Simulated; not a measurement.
# Simulated STM of W(100)-c(2x2)-Se, hollow site

Wanted: filled- and empty-state images of W(100)-c(2x2)-Se, hollow site.

Method: plane-wave DFT, PBEsol, built-in PAW, in the first sound run; inputs show where later runs differ.

## 1. The structure

The cell holds 11 atoms: 10 W and 1 Se. Its edges and angles: a = 4.469 Å, b = 4.469 Å, c = 25.130 Å, α = 90.0°, β = 90.0°, γ = 90.0°. Vacuum lies along c.

## 2. Relaxation

The structure is relaxed first, because levels and dipoles at a surface follow the positions of the outer atoms.

File input.yaml:

```yaml
crystal:
  lattice:
    - [4.4689148571, 0.0, 0.0]
    - [0.0, 4.4689148571, 0.0]
    - [0.0, 0.0, 25.1304408303]
  atoms:
    - { symbol: W, position: [0.0, 0.0, 0.3382352127] }
    - { symbol: W, position: [0.5, 0.5, 0.3382352127] }
    - { symbol: W, position: [0.0, 0.5, 0.4011071699] }
    - { symbol: W, position: [0.5, 0.0, 0.4011071699] }
    - { symbol: W, position: [0.0, 0.0, 0.4639791271] }
    - { symbol: W, position: [0.5, 0.5, 0.4639791271] }
    - { symbol: W, position: [0.0, 0.5, 0.5268510843] }
    - { symbol: W, position: [0.5, 0.0, 0.5268510843] }
    - { symbol: W, position: [0.0, 0.0, 0.5897230415] }
    - { symbol: W, position: [0.5, 0.5, 0.5897230415] }
    - { symbol: Se, position: [0.5, 0.0, 0.6617647873] }
kpoints:
  mp_grid: { grid: [6, 6, 1] }
hamiltonian:
  xc: pbesol
scf:
  occupations: { method: fermi_dirac, width: 0.1 }
  convergence: { dr2_threshold: 1.0e-08 }
efield:
  axis: 3
  dipole_correction: true
  ramp_position: 0.97
  ramp_width: 0.06
relax:
  f_tol: 0.015
  max_steps: 90
  constraints: [{ sites: [0, 1, 2, 3] }]
output:
  write_potential: true
  write_density: true
  volumetric_format: npy
```

Command:

```bash
dft run input.yaml --threads 4 --pin off --max-ram 6144MiB --backend cpu --events-out ev --progress --plain --runs-dir out
```

Numbers of over 12 decimals in the logs are rounded to 6 here.

Output:

```text
Engine: dft, x86_64-unknown-linux-gnu
Pseudopotentials: kind: paw
Pseudopotential: W, paw, valence charge 14, recommended cutoff 420 eV (normal), W.paw
Pseudopotential: Se, paw, valence charge 16, recommended cutoff 420 eV (normal), Se.paw
Functional definition: PBEsol
  exchange = pbesol_x
  correlation = pbesol_c
Crystal: 11 atoms, lattice volume = 501.885 Å³
Basis set: ecut = 420 eV, 9915 PW (Γ), exchange–correlation on 60×60×360 points (8 copies of the dense FFT grid, shifted against one another)
Bands: 94, of which v1, the nominal top of the filled ones, is band 78 counted from 1 (77 counted from 0)
Symmetry: 8 space group operations
Space group: P4mm (ITA 99), of the structure as read, at distance tolerance 7.9e-5 Å
k-points: 10 of 36
Non-local potential: W, projectors of the file, l = 0: 3, l = 1: 2, l = 2: 2, l = 3: 1
Non-local potential: Se, projectors of the file, l = 0: 2, l = 1: 2, l = 2: 3, l = 3: 1
PAW form: soft (Blöchl's): semilocal exchange-correlation on the pseudo side does not see the compensation charge
PAW frozen core: W, regenerated for the run's functional, and the local potential with it (the file was generated under x = pbe(κ = 0.804, μ = 0.219515), c = pbe(β = 0.066725))
PAW frozen core: Se, regenerated for the run's functional, and the local potential with it (the file was generated under x = pbe(κ = 0.804, μ = 0.219515), c = pbe(β = 0.066725))
PAW one-centre angular grid: W, 590 points (default); XC on 64 Gauss nodes
PAW one-centre angular grid: Se, 590 points (default); XC on 64 Gauss nodes
Initial density: superposition of atomic densities (neutral atoms: chi_scale 0, normalization atom), corrected by the library's trained network
Initial wavefunctions: pseudopotential atomic-orbital guess
Functional: x = pbesol(κ = 0.804, μ = 0.123457), c = pbesol(β = 0.046)
SCF iter   1: F=—  HF=-107981.835756 eV  |F-HF|=—  |Δ(HF+E_count)|=         —  Δρ=6.43e-3  dr2=1.48e0  ethr=1.77e-3  p=-0.060 e·Å  D=-2.16e-2 V/Å  ΔV_dip=0.54 eV  dr2_dipole=5.59e-1  V_vac-E_F(+/−)=5.01/4.47 eV  ⟨swp⟩=9.5  Hψ=4518  notcnv=0
efield: sawtooth ramp at fractional position 0.9700 (set: `efield.ramp_position`, or a place that a band, a saddle search or an elastic batch's reference lends), width 0.0600; the density the first Hamiltonian is built on has a dipole p = -0.060 e·Å; the dipole correction subtracts the counter field D = -2.16e-2 V/Å, which shifts the + side's vacuum level by +0.54 eV against the − side's; the planar-averaged density in the ramp window peaks in size at 2.7e-5 e/Å³
preconditioner: auto → LDOS  [metal: Δε(μ)=0.043 eV  Ē_g=4.814 eV  σ=0.100 eV  W_gap=0.11  n_scr=112 (ndim 8)  ℏωp=13.5 eV  f_vac=0.560  D(μ)=9.62/eV (n_scr^D=50)  β→1.0]
SCF iter   2: F=—  HF=-107981.829404 eV  |F-HF|=—  |Δ(HF+E_count)|=   6.35e-3  Δρ=5.50e-3  dr2=3.71e-1  ethr=9.52e-4  p=-0.074 e·Å  D=-2.67e-2 V/Å  ΔV_dip=0.67 eV  dr2_dipole=2.09e-3  V_vac-E_F(+/−)=5.04/4.37 eV  ⟨swp⟩=3.0  Hψ=1440  notcnv=0
SCF iter   3: F=—  HF=-107981.784530 eV  |F-HF|=—  |Δ(HF+E_count)|=   4.49e-2  Δρ=1.75e-3  dr2=4.64e-2  ethr=2.38e-4  p=-0.073 e·Å  D=-2.62e-2 V/Å  ΔV_dip=0.66 eV  dr2_dipole=6.64e-3  V_vac-E_F(+/−)=5.03/4.37 eV  ⟨swp⟩=2.6  Hψ=1512  notcnv=0
SCF iter   4: F=—  HF=-107981.780076 eV  |F-HF|=—  |Δ(HF+E_count)|=   4.45e-3  Δρ=2.53e-4  dr2=8.91e-4  ethr=2.98e-5  p=-0.074 e·Å  D=-2.68e-2 V/Å  ΔV_dip=0.67 eV  dr2_dipole=1.29e-4  V_vac-E_F(+/−)=5.03/4.35 eV  ⟨swp⟩=2.1  Hψ=1221  notcnv=0
SCF iter   5: F=—  HF=-107981.779925 eV  |F-HF|=—  |Δ(HF+E_count)|=   1.51e-4  Δρ=9.21e-5  dr2=6.78e-5  ethr=5.71e-7  p=-0.075 e·Å  D=-2.72e-2 V/Å  ΔV_dip=0.68 eV  dr2_dipole=4.71e-6  V_vac-E_F(+/−)=5.03/4.34 eV  ⟨swp⟩=2.8  Hψ=1406  notcnv=0
SCF iter   6: F=—  HF=-107981.779786 eV  |F-HF|=—  |Δ(HF+E_count)|=   1.39e-4  Δρ=3.09e-5  dr2=1.01e-5  ethr=4.35e-8  p=-0.076 e·Å  D=-2.74e-2 V/Å  ΔV_dip=0.69 eV  dr2_dipole=4.48e-9  V_vac-E_F(+/−)=5.03/4.34 eV  ⟨swp⟩=2.4  Hψ=1427  notcnv=0
SCF iter   7: F=—  HF=-107981.779553 eV  |F-HF|=—  |Δ(HF+E_count)|=   2.33e-4  Δρ=8.80e-6  dr2=9.38e-7  ethr=6.45e-9  p=-0.076 e·Å  D=-2.75e-2 V/Å  ΔV_dip=0.69 eV  dr2_dipole=2.93e-8  V_vac-E_F(+/−)=5.03/4.34 eV  ⟨swp⟩=2.4  Hψ=1311  notcnv=0
SCF iter   8: F=—  HF=-107981.779554 eV  |F-HF|=—  |Δ(HF+E_count)|=   5.23e-7  Δρ=3.20e-6  dr2=1.25e-7  ethr=6.02e-10  p=-0.076 e·Å  D=-2.75e-2 V/Å  ΔV_dip=0.69 eV  dr2_dipole=5.94e-12  V_vac-E_F(+/−)=5.03/4.33 eV  ⟨swp⟩=3.0  Hψ=1616  notcnv=0
SCF iter   9: F=—  HF=-107981.779554 eV  |F-HF|=—  |Δ(HF+E_count)|=   5.99e-8  Δρ=1.08e-6  dr2=2.13e-8  ethr=8.03e-11  p=-0.076 e·Å  D=-2.75e-2 V/Å  ΔV_dip=0.69 eV  dr2_dipole=5.02e-10  V_vac-E_F(+/−)=5.03/4.33 eV  ⟨swp⟩=2.6  Hψ=1479  notcnv=0
SCF iter  10: F=-107981.779554 eV  HF=-107981.779554 eV  |F-HF|=1.63e-9  |Δ(HF+E_count)|=   2.01e-8  Δρ=3.64e-7  dr2=1.66e-9  ethr=6.41e-12  p=-0.076 e·Å  D=-2.75e-2 V/Å  ΔV_dip=0.69 eV  dr2_dipole=1.24e-10  V_vac-E_F(+/−)=5.03/4.33 eV  ⟨swp⟩=11.1  Hψ=6743  notcnv=0
SCF 1 converged in 10 iterations: F = -107981.779554 eV  dr2 = 1.66e-9
  greatest PAW one-centre occupation: 1.000 electrons in one spin orbital (limit 2), on the Se atom at site 10 (counted from 0), in its partial waves of l = 2
relax step   1: F+E_penalty+E_count = -107981.77955361 eV  Δ(F+E_penalty+E_count) = +0.000e0 eV  max|allowed force component| = 1.822e0 eV/Å  Δτ_max = 0.0000 Å  (10 SCF iters, accepted)
Initial density: handed on by an earlier stage of this run
Initial wavefunctions: those handed on with the density
iter 1 solved again at ethr=2.74e-4 eV; its pass at ethr=3.10e-3 eV (dr2=4.27e-1 eV) is discarded
SCF iter   1: F=—  HF=-107982.161931 eV  |F-HF|=—  |Δ(HF+E_count)|=         —  Δρ=6.24e-3  dr2=4.62e-1  ethr=2.74e-4  p=-0.076 e·Å  D=-2.75e-2 V/Å  ΔV_dip=0.69 eV  dr2_dipole=6.72e-3  V_vac-E_F(+/−)=5.01/4.31 eV  ⟨swp⟩=2.0  Hψ=3580  notcnv=0
efield: sawtooth ramp at fractional position 0.9700 (set: `efield.ramp_position`, or a place that a band, a saddle search or an elastic batch's reference lends), width 0.0600; the density the first Hamiltonian is built on has a dipole p = -0.076 e·Å; the dipole correction subtracts the counter field D = -2.75e-2 V/Å, which shifts the + side's vacuum level by +0.69 eV against the − side's; the planar-averaged density in the ramp window peaks in size at 5.7e-6 e/Å³
preconditioner: auto → LDOS  [metal: Δε(μ)=0.027 eV  Ē_g=4.880 eV  σ=0.100 eV  W_gap=0.07  n_scr=112 (ndim 8)  ℏωp=13.5 eV  f_vac=0.565  D(μ)=10.59/eV (n_scr^D=58)  β→1.0]
[...]
SCF iter   8: F=—  HF=-107982.280899 eV  |F-HF|=—  |Δ(HF+E_count)|=   2.36e-4  Δρ=3.51e-6  dr2=1.44e-7  ethr=1.18e-9  p=0.005 e·Å  D=1.69e-3 V/Å  ΔV_dip=-0.04 eV  dr2_dipole=1.10e-8  V_vac-E_F(+/−)=4.34/4.38 eV  ⟨swp⟩=2.5  Hψ=1527  notcnv=0
SCF iter   9: F=-107982.280899 eV  HF=-107982.280899 eV  |F-HF|=3.61e-8  |Δ(HF+E_count)|=   3.37e-8  Δρ=9.54e-7  dr2=5.89e-9  ethr=6.41e-12  p=0.005 e·Å  D=1.71e-3 V/Å  ΔV_dip=-0.04 eV  dr2_dipole=2.77e-10  V_vac-E_F(+/−)=4.34/4.38 eV  ⟨swp⟩=9.9  Hψ=7660  notcnv=0
SCF 3 converged in 9 iterations: F = -107982.280899 eV  dr2 = 5.89e-9
relax step   3: F+E_penalty+E_count = -107982.28089915 eV  Δ(F+E_penalty+E_count) = -1.842e-1 eV  max|allowed force component| = 5.730e-1 eV/Å  Δτ_max = 0.1949 Å  (9 SCF iters, accepted)
[...]
relax step   4: F+E_penalty+E_count = -107982.32971217 eV  Δ(F+E_penalty+E_count) = -4.881e-2 eV  max|allowed force component| = 1.875e-1 eV/Å  Δτ_max = 0.1948 Å  (9 SCF iters, accepted)
[...]
relax step   5: F+E_penalty+E_count = -107982.33273622 eV  Δ(F+E_penalty+E_count) = -3.024e-3 eV  max|allowed force component| = 2.525e-2 eV/Å  Δτ_max = 0.0353 Å  (8 SCF iters, accepted)
SCF iter   1: F=—  HF=-107982.333178 eV  |F-HF|=—  |Δ(HF+E_count)|=         —  Δρ=1.33e-4  dr2=3.51e-4  ethr=1.05e-6  p=0.032 e·Å  D=1.15e-2 V/Å  ΔV_dip=-0.29 eV  dr2_dipole=3.16e-5  V_vac-E_F(+/−)=4.10/4.39 eV  ⟨swp⟩=2.0  Hψ=1503  notcnv=0
efield: sawtooth ramp at fractional position 0.9700 (set: `efield.ramp_position`, or a place that a band, a saddle search or an elastic batch's reference lends), width 0.0600; the density the first Hamiltonian is built on has a dipole p = 0.032 e·Å; the dipole correction subtracts the counter field D = 1.15e-2 V/Å, which shifts the + side's vacuum level by -0.29 eV against the − side's; the planar-averaged density in the ramp window peaks in size at 3.9e-6 e/Å³
preconditioner: auto → LDOS  [metal: Δε(μ)=0.024 eV  Ē_g=5.070 eV  σ=0.100 eV  W_gap=0.06  n_scr=112 (ndim 8)  ℏωp=13.5 eV  f_vac=0.575  D(μ)=10.09/eV (n_scr^D=58)  β→1.0]
SCF iter   2: F=—  HF=-107982.333155 eV  |F-HF|=—  |Δ(HF+E_count)|=   2.38e-5  Δρ=5.16e-5  dr2=4.88e-5  ethr=2.25e-7  p=0.032 e·Å  D=1.16e-2 V/Å  ΔV_dip=-0.29 eV  dr2_dipole=9.73e-7  V_vac-E_F(+/−)=4.10/4.39 eV  ⟨swp⟩=2.0  Hψ=1291  notcnv=0
SCF iter   3: F=—  HF=-107982.333000 eV  |F-HF|=—  |Δ(HF+E_count)|=   1.55e-4  Δρ=3.19e-5  dr2=1.64e-5  ethr=3.13e-8  p=0.032 e·Å  D=1.16e-2 V/Å  ΔV_dip=-0.29 eV  dr2_dipole=7.81e-11  V_vac-E_F(+/−)=4.10/4.39 eV  ⟨swp⟩=2.5  Hψ=1399  notcnv=0
SCF iter   4: F=—  HF=-107982.332993 eV  |F-HF|=—  |Δ(HF+E_count)|=   6.86e-6  Δρ=7.45e-6  dr2=8.19e-7  ethr=1.05e-8  p=0.032 e·Å  D=1.17e-2 V/Å  ΔV_dip=-0.29 eV  dr2_dipole=2.25e-9  V_vac-E_F(+/−)=4.10/4.39 eV  ⟨swp⟩=2.3  Hψ=1310  notcnv=0
SCF iter   5: F=—  HF=-107982.332762 eV  |F-HF|=—  |Δ(HF+E_count)|=   2.31e-4  Δρ=3.67e-6  dr2=2.04e-7  ethr=5.25e-10  p=0.032 e·Å  D=1.17e-2 V/Å  ΔV_dip=-0.29 eV  dr2_dipole=4.46e-10  V_vac-E_F(+/−)=4.10/4.39 eV  ⟨swp⟩=2.0  Hψ=1316  notcnv=0
SCF iter   6: F=—  HF=-107982.332762 eV  |F-HF|=—  |Δ(HF+E_count)|=   4.85e-9  Δρ=8.68e-7  dr2=1.03e-8  ethr=1.31e-10  p=0.032 e·Å  D=1.17e-2 V/Å  ΔV_dip=-0.29 eV  dr2_dipole=5.91e-11  V_vac-E_F(+/−)=4.10/4.39 eV  ⟨swp⟩=2.0  Hψ=1329  notcnv=0
SCF iter   7: F=-107982.332762 eV  HF=-107982.332762 eV  |F-HF|=1.54e-9  |Δ(HF+E_count)|=  6.26e-10  Δρ=2.36e-7  dr2=6.82e-10  ethr=6.41e-12  p=0.032 e·Å  D=1.17e-2 V/Å  ΔV_dip=-0.29 eV  dr2_dipole=3.72e-11  V_vac-E_F(+/−)=4.10/4.39 eV  ⟨swp⟩=11.2  Hψ=6756  notcnv=0
SCF 6 converged in 7 iterations: F = -107982.332762 eV  dr2 = 6.82e-10
relax step   6: F+E_penalty+E_count = -107982.33276204 eV  Δ(F+E_penalty+E_count) = -2.581e-5 eV  max|allowed force component| = 4.462e-3 eV/Å  Δτ_max = 0.0021 Å  (7 SCF iters, accepted)
NSCF: frozen V_eff on 10 k-points
the band table was solved once a step of the walk had ended and its energy, with any forces and stress, was formed, with the checks that follow a solve (4347 applications of the Hamiltonian). They found nothing against the state; the energy, forces and stress were not computed again (output.eigenvalues in the input reference)
WARN: The output density's exchange-correlation potential varies sharply where the density is thin. Do not read a vacuum level from v_tot or v_xc, or from such a field of the output density. On a cell that repeats whose density bears no net charge and no dipole along the vacuum's axis use v_es (v_loc + v_h of the components); under efield.dipole_correction with no amplitude use v_es + v_field, which holds any externa [...]
SCF converged after 7 iterations
Free energy (F): -107982.332762 eV
Harris-Foulkes:  -107982.332762 eV  (|F-HF|=1.54e-9)
Internal energy: -107982.003559 eV  (E = F + TS)
E sigma→0 (E₀):  -107982.168161 eV
Entropy (-TS):   -0.329203 eV (-29.928 meV/atom)
Fermi energy:    4.883799 eV
Dipole field:    D = 0.011700 V/Å  (p = 0.032452 e·Å, saw-weighted, corrected)
Work function:   Φ+ = 4.0985 eV   Φ− = 4.3926 eV
Levels:          The Fermi level and band energies are counted from a zero that moves with the ramp; work functions are not
--- Per-component energies (eV) ---
  E_band       = -3725.859595
  E_kinetic    = 4607.739419
  E_local      = -206264.227102  (includes V_loc(G=0)·N_el)
  E_nonlocal   = -551.833206
  E_hartree    = 101004.170518
  E_xc         = -2744.393520
  E_vxc        = -2470.057803  (∫ρ·V_xc dr)
  E_paw        = -86230.834473  (= ΣΔE_a)
  E_vpaw       = -1056.703161  (= ΣTr[D̂ρ^β])
  E_aug_tail   = -0.001220  (compensation charges beyond the density's cutoff)
  E_efield     = 0.000190  (sawtooth field / dipole correction)
  E_vefield    = 0.887849  (∫n·V_field dr)
  E_ewald      = 82194.149463
  E_core_change = 3.226372  (= ΣΔE_core)
  E_smearing   = -0.329203  (= −TS)
  E_closure    = -0.000000  (closes the sum)
  Σ components = -107982.332762   (vs F -107982.332762, Δ=0.00e0)
--- Forces (eV/Å), atoms counted from 1 ---
  atom   1  W     -0.00000000     0.00000000     1.64098226
  atom   2  W     -0.00000000     0.00000000     1.64098226
  atom   3  W      0.00000000     0.00000000    -1.63804526
  atom   4  W      0.00000000     0.00000000    -1.63659956
  atom   5  W      0.00000000     0.00000000     0.00251530
  atom   6  W      0.00000000     0.00000000     0.00251530
  atom   7  W     -0.00000000     0.00000000    -0.00446244
  atom   8  W     -0.00000000     0.00000000    -0.00301721
  atom   9  W      0.00000000     0.00000000    -0.00318168
  atom  10  W     -0.00000000     0.00000000    -0.00318168
  atom  11  Se     0.00000000     0.00000000     0.00149845
  max |Σ_I F_I| component: 5.74e-6 eV/Å
--- Band table (eV; the first three rows and the last of 10) ---
  k-point 0: bands = [... 74 lower, 4.4815, 4.6161, 4.8877, 4.9030, 4.9030, 5.4307, 6.1743, 6.4277, ... 12 higher]
  k-point 1: bands = [... 74 lower, 4.2916, 4.4988, 4.7010, 5.1808, 5.4026, 5.6943, 5.8175, 6.0235, ... 12 higher]
  k-point 2: bands = [... 74 lower, 4.1481, 4.4847, 4.7720, 4.8498, 4.8966, 5.1936, 5.2829, 5.7991, ... 12 higher]
  k-point 9: bands = [... 74 lower, 4.2550, 4.5497, 4.6564, 4.8306, 4.8306, 4.8637, 5.6664, 5.7345, ... 12 higher]
--- Relaxed structure (6 steps of the walk, 6 accepted, 0 SCFs on fresh bases) ---
  F+E_penalty+E_count = -107982.33276204 eV   max|allowed force component| = 4.462e-3 eV/Å
  atoms:
    - { symbol: W, position: [0.0, 0.0, 0.338235] }
    - { symbol: W, position: [0.5, 0.5, 0.338235] }
    - { symbol: W, position: [0.0, 0.5, 0.4011071699] }
    - { symbol: W, position: [0.5, 0.0, 0.4011071699] }
    - { symbol: W, position: [0, 0.0, 0.462673] }
    - { symbol: W, position: [0.5, 0.5, 0.462673] }
    - { symbol: W, position: [0, 0.5, 0.526624] }
    - { symbol: W, position: [0.5, 0.0, 0.524587] }
    - { symbol: W, position: [0, 0.0, 0.584653] }
    - { symbol: W, position: [0.5, 0.5, 0.584653] }
    - { symbol: Se, position: [0.5, 0.0, 0.639879] }
```

Wall time 73 s (4 threads of Intel Xeon Platinum 8259CL at 2.50GHz (Skylake/Cascade Lake), shared host); peak memory 1.4 GiB; 4.6 min of CPU time.

Relaxation path:

```
step  energy less that of the first step (eV)  largest force component (eV/Å)
   1                                   0.0000                          1.8225
   2                                  -0.3172                          1.0992
   3                                  -0.5013                          0.5730
   4                                  -0.5502                          0.1875
   5                                  -0.5532                          0.0252
   6                                  -0.5532                          0.0045
```

The run keeps the 8 symmetry operations that it works with, so distortions that break them were not tested.

The atoms that moved most (Å):

```
atom     dx     dy      dz  length
Se11  0.000  0.000  -0.550   0.550
  W9  0.000  0.000  -0.127   0.127
 W10  0.000  0.000  -0.127   0.127
  W8  0.000  0.000  -0.057   0.057
  W6  0.000  0.000  -0.033   0.033
  W5  0.000  0.000  -0.033   0.033
  W7  0.000  0.000  -0.006   0.006
```

This step gave:

* energy at zero smearing: -107982.1682 eV
* work function, upper face: 4.099 eV
* work function, lower face: 4.393 eV
* dipole along the normal: 0.03245 e·Å
* step between the vacuum levels: -0.2940 eV

The relaxation took 6 steps and lowered the energy by 0.55 eV; the largest force on the free atoms ends at 0.0045 eV/Å.

The work function of the upper face is 4.10 eV.

(Part 1 of 3 ends here.)

[Logs are printed without paths, hosts, clocks, repeated set-up lines and the standing remarks that a program may print on its own settings, such as how far it seeks lower states.]

[Hosts, paths, dates, database ids (printed as entryN), source tags and the programs' standing remarks are cut or masked in the printed files.]
